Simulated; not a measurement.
# CaS/NaCl: a barrier between doped leads, part 3 of 3

How does the resistance of CaS/NaCl depend on the carrier density? The lead is CaS rock salt(001) and the layer set into it NaCl rock salt(001), on a common net of side 4.031 Å (-0.2 % and +0.2 % against typed lattice constants near PBE's). Layer spacings come from each crystal relaxed along the normal on that net, and the joins take the mean spacing. The first steps treat the bulk crystals alone.

PBE DFT, plane waves, PAW files (the session's first sound run).

So far, channels of the lower lead: step 6 (conductance between doped leads, carrier density 2e20 holes …) 0.0747.

### Step 7. Conductance between doped leads, carrier density 1e20 holes a cm³

Level of this step: PBE DFT, plane waves, PAW files; ballistic transmission by layer matching, the first crystal as both leads.

Another carrier density.

Input file input.yaml:

```yaml
crystal:
  lattice:
    - [4.031, 0.0, 0.0]
    - [0.0, 4.031, 0.0]
    - [0.0, 0.0, 28.5594270686]
  atoms:
    - { symbol: S, position: [0.0, 0.0, 0.0] }
    - { symbol: Ca, position: [0.5, 0.5, 0.0] }
    - { symbol: S, position: [0.5, 0.5, 0.1000810271] }
    - { symbol: Ca, position: [0.0, 0.0, 0.1000810271] }
    - { symbol: S, position: [0.0, 0.0, 0.2001620543] }
    - { symbol: Ca, position: [0.5, 0.5, 0.2001620543] }
    - { symbol: S, position: [0.5, 0.5, 0.3002430814] }
    - { symbol: Ca, position: [0.0, 0.0, 0.3002430814] }
    - { symbol: S, position: [0.0, 0.0, 0.4003241086] }
    - { symbol: Ca, position: [0.5, 0.5, 0.4003241086] }
    - { symbol: S, position: [0.5, 0.5, 0.5004051357] }
    - { symbol: Ca, position: [0.0, 0.0, 0.5004051357] }
    - { symbol: S, position: [0.0, 0.0, 0.6004861628] }
    - { symbol: Ca, position: [0.5, 0.5, 0.6004861628] }
    - { symbol: S, position: [0.5, 0.5, 0.70056719] }
    - { symbol: Ca, position: [0.0, 0.0, 0.70056719] }
    - { symbol: Cl, position: [0.0, 0.0, 0.8004456493] }
    - { symbol: Na, position: [0.5, 0.5, 0.8004456493] }
    - { symbol: Cl, position: [0.5, 0.5, 0.9001215407] }
    - { symbol: Na, position: [0.0, 0.0, 0.9001215407] }
total_charge: 0.04641
kpoints:
  mp_grid: { grid: [12, 12, 3] }
scf:
  occupations: { method: fermi_dirac, width: 0.02585 }
  max_iter: 120
hamiltonian:
  xc: pbe
output:
  eigenvalues: true
  transmission: { leads: [[6, 8]], kmesh: [24, 24] }
  write_potential: true
  write_density: true
  volumetric_format: npy
```

Run with:

```console
$ dft run input.yaml --threads 4 --pin off --max-ram 16384MiB --backend cpu --events-out ev --progress --plain --runs-dir out
```

Numbers of over 12 decimals in the logs are rounded to 6 here.

Log:

```text
[...]
Crystal: 20 atoms, lattice volume = 464.061 Å³
Basis set: ecut = 420 eV, 9095 PW (Γ)
Bands: 100, of which v1, the nominal top of the filled ones, is band 80 counted from 1 (79 counted from 0)
Symmetry: 16 space group operations
[...]
k-points: 56 of 432
[...]
SCF iter   1: F=—  HF=-26925.258786 eV  |F-HF|=—  |Δ(HF+E_count)|=         —  Δρ=6.84e-4  dr2=1.14e-2  ethr=1.77e-3  ⟨swp⟩=12.6  Hψ=34680  notcnv=0  defer=123
[...]
SCF iter  15: F=-26925.256778 eV  HF=-26925.256778 eV  |F-HF|=2.93e-8  |Δ(HF+E_count)|=   2.90e-8  Δρ=1.19e-6  dr2=3.81e-8  ethr=6.25e-11  ⟨swp⟩=15.8  Hψ=23485  notcnv=0
SCF 1 converged in 15 iterations: F = -26925.256778 eV  dr2 = 3.81e-8
[...]
transmission: 381 of 3731 steps passed
transmission: 750 of 3731 steps passed
[...]
transmission: 3731 of 3731 steps passed
Second SCF, for the conductance: iteration 1, dr2 4.800e-6 eV
Second SCF, for the conductance: iteration 2, dr2 3.804e-6 eV
Second SCF, for the conductance: iteration 3, dr2 2.456e-6 eV
Second SCF, for the conductance: iteration 4, dr2 1.208e-6 eV
Second SCF, for the conductance: iteration 5, dr2 3.747e-7 eV
Second SCF, for the conductance: iteration 6, dr2 2.394e-7 eV
Second SCF, for the conductance: iteration 7, dr2 1.530e-7 eV
Second SCF, for the conductance: iteration 8, dr2 5.119e-8 eV
transmission: 381 of 3731 steps passed
transmission: 750 of 3731 steps passed
[...]
transmission: 3731 of 3731 steps passed
SCF converged after 15 iterations
Free energy (F): -26925.256778 eV
[...]
Internal energy: -26925.254501 eV  (E = F + TS)
E sigma→0 (E₀):  -26925.255639 eV
Entropy (-TS):   -0.002277 eV (-0.114 meV/atom)
Fermi energy:    5.303538 eV
[...]
--- Band table (eV; the first three rows and the last of 56) ---
  k-point 0: bands = [... 76 lower, 5.2680, 5.2680, 5.3424, 5.3424, 7.7869, 7.9113, 8.0860, 8.3232, ... 16 higher]
  k-point 1: bands = [... 76 lower, 5.2694, 5.2694, 5.3418, 5.3418, 7.7870, 7.9108, 8.0872, 8.3213, ... 16 higher]
  k-point 2: bands = [... 76 lower, 5.1351, 5.1961, 5.2231, 5.2637, 7.9778, 8.0977, 8.2650, 8.4918, ... 16 higher]
  k-point 55: bands = [... 76 lower, 4.4952, 4.4952, 4.5606, 4.5606, 7.8935, 7.8935, 8.2835, 8.2835, ... 16 higher]
--- Transmission ---
  basis      : 145 plane waves across, 41 finite elements along
  points     : 91, standing for a mesh of 24 x 24
[...]
filled         : 20.7 meV under the level at which it is neutral
    channels       : 3.298611e-2 a spin
[...]
slowest decay  : 0.0165 /Å at (0.0833, 0.0000)
  junction   : crystal 0 to crystal 0, 10.00 to 35.71 Å
    transmission   : 8.470693e-5 a spin
[...]
resistance     : 1.0327e1 Ω µm² beyond half of each lead's own
```

It took 7.7 min on 4 threads of Arm Neoverse V2, shared host; peak memory 6.7 GiB.

Numbers from this step:

| Quantity | Value |
| --- | --- |
| free energy | -26925.2568 eV |
| Fermi energy | 5.304 eV |
| transmission at the Fermi level (a spin, zone mean) | 8.47e-5 |
| channels of the lower lead | 0.03299 |
| potential step in the lower lead | 11.4 meV |
| ballistic conductance of the lower lead | 2.20e13 S/m² |
| junction conductance | 9.64e10 S/m² |
| error estimates by source, in the log's order | 23.7, 0.3, 56, 49.5, 39.4 % |
| resistance-area product beyond the leads | 10.33 Ω um² |

One spin. Transmission, zone mean against energy, zero at the Fermi level of the second SCF:

| energy (eV) | transmission, zone mean |
| --- | --- |
| -0.259 | 0.00249 |
| -0.233 | 0.00334 |
| -0.207 | 0.00178 |
| -0.181 | 0.00188 |
| -0.155 | 0.00125 |
| -0.129 | 9.7e-4 |
| -0.103 | 7.9e-4 |
| -0.078 | 7.5e-4 |
| -0.052 | 3.7e-4 |
| -0.026 | 2.8e-4 |
| 0.000 | 8.5e-5 |
| 0.026 | 3.0e-5 |
| 0.052 | 0 |
| 0.078 | 0 |
| 0.103 | 0 |
| 0.129 | 0 |
| 0.155 | 0 |
| 0.181 | 0 |
| 0.207 | 0 |
| 0.233 | 0 |
| 0.259 | 0 |

One spin. Table of open channels, zone mean by energy, zero at the Fermi level of the second SCF:

| energy (eV) | open channels, zone mean |
| --- | --- |
| -0.259 | 0.304 |
| -0.233 | 0.283 |
| -0.207 | 0.227 |
| -0.181 | 0.227 |
| -0.155 | 0.193 |
| -0.129 | 0.172 |
| -0.103 | 0.137 |
| -0.078 | 0.116 |
| -0.052 | 0.0955 |
| -0.026 | 0.0747 |
| 0.000 | 0.0330 |
| 0.026 | 0.0191 |
| 0.052 | 0 |
| 0.078 | 0 |
| 0.103 | 0 |
| 0.129 | 0 |
| 0.155 | 0 |
| 0.181 | 0 |
| 0.207 | 0 |
| 0.233 | 0 |
| 0.259 | 0 |

Transmission over k1 and k2. At 0.0000 eV from the Fermi level.

Ten even steps from '_' (0.00 × 1e-2) to '@' (1.26 × 1e-2):
```
________________________________________________
________________________________________________
________________________________________________
________________________________________________
________________________________________________
________________________________________________
________________________________________________
________________________________________________
________________________________________________
________________________________________________
______________________--==--____________________
______________________==@@==____________________
______________________--==--____________________
________________________________________________
________________________________________________
________________________________________________
________________________________________________
________________________________________________
________________________________________________
________________________________________________
________________________________________________
________________________________________________
________________________________________________
________________________________________________
```
Columns: k1 (b1) from -0.5 to 0.458; rows upwards: k2 (b2) from -0.5 to 0.458.

Open channels of the lower lead over k1 and k2. At 0.0000 eV from the Fermi level.

Ten even steps from '0' (0.00) to '9' (3.00):
```
000000000000000000000000
000000000000000000000000
000000000000000000000000
000000000000000000000000
000000000000000000000000
000000000000000000000000
000000000000000000000000
000000000000000000000000
000000000000000000000000
000000000000000000000000
000000000006660000000000
000000000006960000000000
000000000006660000000000
000000000000000000000000
000000000000000000000000
000000000000000000000000
000000000000000000000000
000000000000000000000000
000000000000000000000000
000000000000000000000000
000000000000000000000000
000000000000000000000000
000000000000000000000000
000000000000000000000000
```
Columns: k1 (b1) from -0.5 to 0.458; rows upwards: k2 (b2) from -0.5 to 0.458.

G = 9.6e10 S/m² (1/G = 10.4 Ω µm²), 0.46 times the step before of this kind. The largest error estimate is 56 %, from the mesh across the current. In the worse lead the potential repeats within 11 meV, which the program lets pass, though it still puts 50 % of error on the junction's conductance through them.

### Step 8. Conductance between doped leads, carrier density 2e21 holes a cm³

Another carrier density.

Edit input.yaml of step 7 so:

```diff
@@ -26,3 +26,3 @@
     - { symbol: Na, position: [0.0, 0.0, 0.9001215407] }
-total_charge: 0.04641
+total_charge: 0.92812
 kpoints:
```

Log:

```text
[...]
Crystal: 20 atoms, lattice volume = 464.061 Å³
Basis set: ecut = 420 eV, 9095 PW (Γ)
Bands: 100, of which v1, the nominal top of the filled ones, is band 80 counted from 1 (79 counted from 0)
Symmetry: 16 space group operations
[...]
k-points: 56 of 432
[...]
--- Transmission ---
  basis      : 145 plane waves across, 41 finite elements along
  points     : 91, standing for a mesh of 24 x 24
[...]
filled         : 15.3 meV over the level at which it is neutral
    channels       : 2.690972e-1 a spin
[...]
slowest decay  : 0.0743 /Å at (0.1667, 0.1667)
  junction   : crystal 0 to crystal 0, 10.00 to 35.71 Å
    transmission   : 1.618698e-2 a spin
[...]
resistance     : 2.4446e-1 Ω µm² beyond half of each lead's own
[key lines of the parts left out:]
SCF converged after 12 iterations
Free energy (F): -26929.690804 eV
Fermi energy:    4.833846 eV
```

Wall time 12 min (4 threads); peak memory 8.6 GiB.

One spin. Table of transmission, zone mean by energy, zero at the Fermi level of the second SCF:

| energy (eV) | transmission, zone mean |
| --- | --- |
| -0.259 | 0.00946 |
| -0.233 | 0.00829 |
| -0.207 | 0.0152 |
| -0.181 | 0.0139 |
| -0.155 | 0.0136 |
| -0.129 | 0.0168 |
| -0.103 | 0.0141 |
| -0.078 | 0.00567 |
| -0.052 | 0.00505 |
| -0.026 | 0.00391 |
| 0.000 | 0.0162 |
| 0.026 | 0.00641 |
| 0.052 | 0.00374 |
| 0.078 | 0.00508 |
| 0.103 | 0.00359 |
| 0.129 | 0.00259 |
| 0.155 | 0.00187 |
| 0.181 | 0.00147 |
| 0.207 | 8.1e-4 |
| 0.233 | 2.3e-4 |
| 0.259 | 2.7e-5 |

G = 4.0e12 S/m² (1/G = 0.252 Ω µm²), 41 times the step before of this kind. The largest error estimate is 52 %, from the mesh across the current. In the worse lead the potential repeats within 18 meV, which the program lets pass, though it still puts 45 % of error on the junction's conductance through them.

### Step 9. The runs side by side

This step: Conductance of a barrier between doped leads against the carrier density.

No new run: the results side by side.

Ladder, by row:

| level | run | conductance_crystal_0 | G (S/m²) | resistance beyond half of each lead's own (Ω µm²) | lead_level | core seconds |
| --- | --- | --- | --- | --- | --- | --- |
| 2e20 | converged | 3.30e13 | 2.09e11 | 4.76 | 0 | 1772 |
| 1e20 | converged | 2.20e13 | 9.64e10 | 10.33 | 0 | 1741 |
| 2e21 | converged | 1.27e14 | 3.96e12 | 0.2445 | 0 | 2580 |

### Step 10. A repeat with changed settings

This step: PBE DFT, plane waves, PAW files; ballistic transmission by layer matching, the first crystal as both leads; changed: crystal.lattice = [[3.2248, 0.0, 0.0], [0.0, 3.2248, 0.0], [0.0, 0.0, 22.84754165]].

This run repeats an earlier one, its twin (the doped run, CaS 8 / NaCl 2), with one setting changed (crystal.lattice; files written aside). The setting was drawn as a possible misstep, on purpose. Where the input is shown as a difference, that is against the step before, not the twin.

The cell differs from the one that the last finished run ended in (a 4.031 → 3.225 Å, b 4.031 → 3.225 Å, c 28.559 → 22.848 Å).

Edit input.yaml of step 8 so:

```diff
@@ -2,5 +2,5 @@
   lattice:
-    - [4.031, 0.0, 0.0]
-    - [0.0, 4.031, 0.0]
-    - [0.0, 0.0, 28.5594270686]
+    - [3.2248, 0.0, 0.0]
+    - [0.0, 3.2248, 0.0]
+    - [0.0, 0.0, 22.84754165]
   atoms:
@@ -26,3 +26,3 @@
     - { symbol: Na, position: [0.0, 0.0, 0.9001215407] }
-total_charge: 0.92812
+total_charge: 0.09281
 kpoints:
```

Log:

```text
[...]
Crystal: 20 atoms, lattice volume = 237.599 Å³
Basis set: ecut = 420 eV, 4661 PW (Γ)
Bands: 100, of which v1, the nominal top of the filled ones, is band 80 counted from 1 (79 counted from 0)
Symmetry: 16 space group operations
[...]
k-points: 56 of 432
[...]
SCF iter   1: F=—  HF=-26873.378717 eV  |F-HF|=—  |Δ(HF+E_count)|=         —  Δρ=1.25e-2  dr2=9.41e-1  ethr=1.77e-3  ⟨swp⟩=9.6  Hψ=29383  notcnv=0  defer=271
[...]
SCF iter  12: F=-26873.090798 eV  HF=-26873.090798 eV  |F-HF|=2.88e-8  |Δ(HF+E_count)|=   1.40e-7  Δρ=2.89e-6  dr2=5.14e-8  ethr=6.25e-11  ⟨swp⟩=10.8  Hψ=25137  notcnv=0
SCF 1 converged in 12 iterations: F = -26873.090798 eV  dr2 = 5.14e-8
[...]
transmission: 304 of 3003 steps passed
transmission: 601 of 3003 steps passed
[...]
transmission: 3003 of 3003 steps passed
Second SCF, for the conductance: iteration 1, dr2 1.664e-4 eV
Second SCF, for the conductance: iteration 2, dr2 1.146e-4 eV
Second SCF, for the conductance: iteration 3, dr2 1.806e-5 eV
Second SCF, for the conductance: iteration 4, dr2 3.084e-6 eV
Second SCF, for the conductance: iteration 5, dr2 1.414e-6 eV
Second SCF, for the conductance: iteration 6, dr2 6.796e-7 eV
Second SCF, for the conductance: iteration 7, dr2 1.566e-7 eV
Second SCF, for the conductance: iteration 8, dr2 3.475e-8 eV
transmission: 304 of 3003 steps passed
transmission: 601 of 3003 steps passed
[...]
transmission: 3003 of 3003 steps passed
SCF converged after 12 iterations
Free energy (F): -26873.090798 eV
[...]
Internal energy: -26873.088209 eV  (E = F + TS)
E sigma→0 (E₀):  -26873.089503 eV
Entropy (-TS):   -0.002589 eV (-0.129 meV/atom)
Fermi energy:    14.668400 eV
[...]
--- Band table (eV; the first three rows and the last of 56) ---
  k-point 0: bands = [... 76 lower, 14.5692, 14.7293, 14.7335, 14.8422, 14.8422, 15.0891, 15.0891, 15.1782, ... 16 higher]
  k-point 1: bands = [... 76 lower, 14.5592, 14.6450, 14.7334, 14.8582, 14.8582, 15.0796, 15.0796, 15.1708, ... 16 higher]
  k-point 2: bands = [... 76 lower, 14.4793, 14.5383, 14.5891, 14.6681, 15.1069, 15.2348, 15.4507, 15.7952, ... 16 higher]
  k-point 55: bands = [... 76 lower, 13.8740, 13.8740, 13.8999, 13.8999, 14.7497, 14.7497, 15.6552, 15.6552, ... 16 higher]
--- Transmission ---
  basis      : 97 plane waves across, 33 finite elements along
  points     : 91, standing for a mesh of 24 x 24
[...]
filled         : 1.3 meV under the level at which it is neutral
    channels       : 1.770833e-1 a spin
[...]
slowest decay  : 0.0304 /Å at (0.1250, 0.0000)
  junction   : crystal 0 to crystal 0, 8.70 to 29.26 Å
    transmission   : 5.712282e-3 a spin
[...]
resistance     : 2.3011e-1 Ω µm² beyond half of each lead's own
```

It took 4.7 min on 4 threads; peak memory 5.8 GiB.

Residual by cycle:

cycle, log10 residual and a bar from the least value:
```
        1        0.0 ##############################
        2       -0.5 ############################
        3       -1.1 ##########################
        4       -1.8 #######################
        5       -2.8 ##################
        6       -3.4 ################
        7       -3.9 ##############
        8       -4.2 #############
        9       -4.4 ############
       10       -4.8 ##########
       11       -6.0 ######
       12       -7.3
```

The run finished. A setting was moved off its sound value on purpose, so it serves as a test and not as the result.

The fault put into the input: a lattice far too small (crystal.lattice).

The conductance is 4.2e12 S/m² against 2.1e11 S/m² in the twin: a factor of 20, at 0.61 times the CPU time.

Side by side:

| quantity | this run | sound run | difference |
| --- | --- | --- | --- |
| free energy (eV) | -26873.09 | -26925.50 | 52.4 |
| Fermi energy (eV) | 14.668 | 5.2538 | 9.41 |
| transmission at the Fermi level (a spin, zone mean) | 0.0057123 | 3.731e-4 | 0.00534 |
| channels of the lower lead | 0.17708 | 0.074653 | 0.102 |
| potential step in the lower lead (meV) | 0.9 | 10.9 | -10 |
| ballistic conductance of the lower lead (S/m²) | 1.345e14 | 3.298e13 | 1.0e14 |
| junction conductance (S/m²) | 4.210e12 | 2.088e11 | 4.0e12 |
| resistance-area product beyond the leads (Ω um²) | 0.23011 | 4.7598 | -4.53 |

One result that differs is the resistance-area product beyond the leads, 0.230 Ω um² against 4.76 Ω um².

### Step 11. Summary of results

| Item | Value |
| --- | --- |
| conductance, 2e20 holes a cm³ | 2.1e11 S/m² |
| conductance, 1e20 holes a cm³ | 9.6e10 S/m² |
| conductance, 2e21 holes a cm³ | 4.0e12 S/m² |

**Reading.** From 1e20 holes a cm³ to 2e21 holes a cm³ the conductance goes from 9.6e10 S/m² to 4.0e12 S/m², as the density to the power ln(41.1) / ln(20) = 1.24. The lead's own ballistic conductance grows with the power 0.59, on the same typed meshes. Against the lead's own ballistic conductance the layer passes 0.44 % at the lowest density and 3.1 % at the highest. The program's largest error estimate on these conductances is 57 %, from the mesh across the current, in the run that gave 2.1e11 S/m². The densities are means over the cell: the compensating background is uniform, while the carriers settle where the band edge favours them, so the layer is left charged and its barrier shifts with the density. The mesh is typed, not refined.

[Logs are printed without paths, hosts, clocks, repeated set-up lines and the standing remarks that a program may print on its own settings, such as how far it seeks lower states.]

[Hosts, paths, dates, database ids (printed as entryN), source tags and the programs' standing remarks are cut or masked in the printed files.]
